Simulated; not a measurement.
## Cl-SiC-Cl chair bilayer, AA: dipole of the cell against applied field, fitted and tested on a withheld row

System: Cl-SiC-Cl chair bilayer, AA, 4 Cl, 2 C and 2 Si in the cell. Cell as run: a = 3.248, b = 3.248, c = 29.840 Å, angles 90.0, 90.0, 120.0°, 8 atoms. From the study “Cl-SiC-Cl chair bilayer (AA) in a perpendicular field”.

Method: plane-wave DFT, PBE-D3(BJ), built-in PAW; response to a field along the normal, atoms held. The program's warnings: xc potential rough in thin density. Semilocal functionals give gaps that are too small, and excitons are not included.

Computed values, one withheld:

```csv
applied field (V/Å),dipole of the cell (e·Å)
-0.2,-0.1318
-0.1,-0.0752
0,-0.0186
0.1,?
0.2,0.0945
0.35,0.1794
```

Q: Choose a law, fit it, and give the withheld dipole of the cell (applied field = 0.1 V/Å).

**Law.** In a weak field the induced dipole is proportional to the field, so the points should lie on a straight line whose intercept is the permanent dipole. In symbols, p = c0 + c1 F, with dipole of the cell in e·Å.

**Fit.** Least squares on 5 rows: the means are 0.05 for F and 0.00966 for the value; the sums about the means are Sxx = 0.2 and Sxy = 0.113155. So c1 = Sxy/Sxx = 0.565775 and c0 = 0.00966 − c1 × 0.05 = -0.018629.

```csv
applied field (V/Å),computed,fit,computed − fit
-0.2,-0.1318,-0.13178,-0.00002
-0.1,-0.0752,-0.07521,0.00001
0,-0.0186,-0.01863,0.00003
0.2,0.0945,0.09453,-0.00003
0.35,0.1794,0.17939,0.00001
```

The slope, 0.566 e Å²/V, is the response of the cell; times 14.40 eV Å it is a polarisability volume α of 8.15 Å³. Over the cell's area of 9.137 Å², 4πα/A = 11.2 Å, which in a slab model is d (1 − 1/ε).

**Prediction.** At applied field = 0.1 V/Å the law predicts 0.03795 e·Å. The computed value is 0.0379 e·Å, within one unit of its last digit of the prediction. The row lies between fitted rows, so this is an interpolation. The miss is of the size of the rounding of the printed values.

Wall times in the study that this comes from, which may hold more runs than are used here (PBE-D3(BJ), SiCCl2, 8 atoms, k-mesh 18×18×1, cutoff 420 eV), all on 2 threads of Intel Xeon Platinum 8375C at 2.90GHz (Ice Lake), shared host:

| run | runs | wall time |
| --- | --- | --- |
| SCF, bands and DOS | 2 | 53 to 55 s each |
| SCF and bands | 4 | 20 to 21 s each |

[Logs are printed without paths, hosts, clocks, repeated set-up lines and the standing remarks that a program may print on its own settings, such as how far it seeks lower states.]

[Hosts, paths, dates, database ids (printed as entryN), source tags and the programs' standing remarks are cut or masked in the printed files.]

[Maps of the electrostatic potential energy from the program leave out the sawtooth potential of an applied field or a dipole correction, so their vacuum need not be flat; planar profiles and work functions include it.]
